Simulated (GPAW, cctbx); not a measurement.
# Reading charge transfer from structure factors

K2Te, Fm-3m (no. 225), a = 8.2302 Å, b = 8.2302 Å, c = 8.2302 Å, α = 90.00°, β = 90.00°, γ = 90.00°.

| atom | mult. | x | y | z |
| --- | --- | --- | --- | --- |
| Te1 | 4 | 0 | 0 | 0 |
| K1 | 8 | 1/4 | 3/4 | 3/4 |

The structure was built from the fluorite structure type, with a starting volume within about 10 % of a database entry's, and then relaxed; it need not be the stable form.

Absolute values of the static structure factors of the conventional cell from DFT (PBE, GPAW) against free spherical atoms, in electrons:

| hkl | d (Å) | free atoms | crystal |
| --- | --- | --- | --- |
| 111 | 4.752 | 191.43 | 193.12 |
| 020 | 4.115 | 58.27 | 59.05 |
| 022 | 2.910 | 290.43 | 290.39 |
| 131 | 2.482 | 166.24 | 165.70 |
| 222 | 2.376 | 56.71 | 55.99 |
| 040 | 2.058 | 256.24 | 255.93 |
| 133 | 1.888 | 151.66 | 151.39 |
| 042 | 1.840 | 56.62 | 56.32 |
| 242 | 1.680 | 233.19 | 233.12 |
| 333 | 1.584 | 141.20 | 141.27 |

**Question.** Which way does charge move, and which reflections show it best?

Project each element's phase sum on the total phase. At low angle |F| should rise if density moves to atoms that scatter in phase and fall if it moves to atoms that scatter against it.

| hkl | Te in phase | K in phase | change (e) | (%) |
| --- | --- | --- | --- | --- |
| 111 | +4.0 | 0.0 | +1.69 | +0.9 |
| 020 | +4.0 | -8.0 | +0.78 | +1.3 |
| 022 | +4.0 | +8.0 | -0.04 | 0.0 |
| 131 | +4.0 | 0.0 | -0.54 | -0.3 |
| 222 | +4.0 | -8.0 | -0.72 | -1.3 |
| 040 | +4.0 | +8.0 | -0.31 | -0.1 |
| 133 | +4.0 | 0.0 | -0.27 | -0.2 |
| 042 | +4.0 | -8.0 | -0.30 | -0.5 |

Low-angle reflections that set elements apart and change by more than 0.05 e: 111, 020, 131, 222, 133 and 042. The real-space density gives Voronoi charges Te -0.58, K +0.29 e. The signs that these charges predict hold for 111 and 020 and fail for 131, 222, 133 and 042, so the simple rule can't give the direction here. The reflections see the density near the nuclei and the atoms' change of size and shape; Voronoi cells count what crosses the midplanes.

Wall times of the underlying runs (K2Te), all on 1 thread of Intel Xeon at 2.80GHz (Skylake/Cascade Lake), shared host:

| program | run | level | atoms | k-mesh | cutoff | wall time |
| --- | --- | --- | --- | --- | --- | --- |
| GPAW | relaxation | PBE | 3 | 4×4×4 | 570 eV | 85 s |
| GPAW | SCF and density | PBE | 3 | 5×5×5 | 450 eV | 24 s |
| cctbx | structure factors | – | – | – | – | 0.57 s |

Each time is that of one step. Some steps read the files of earlier runs, which need not all be listed here.
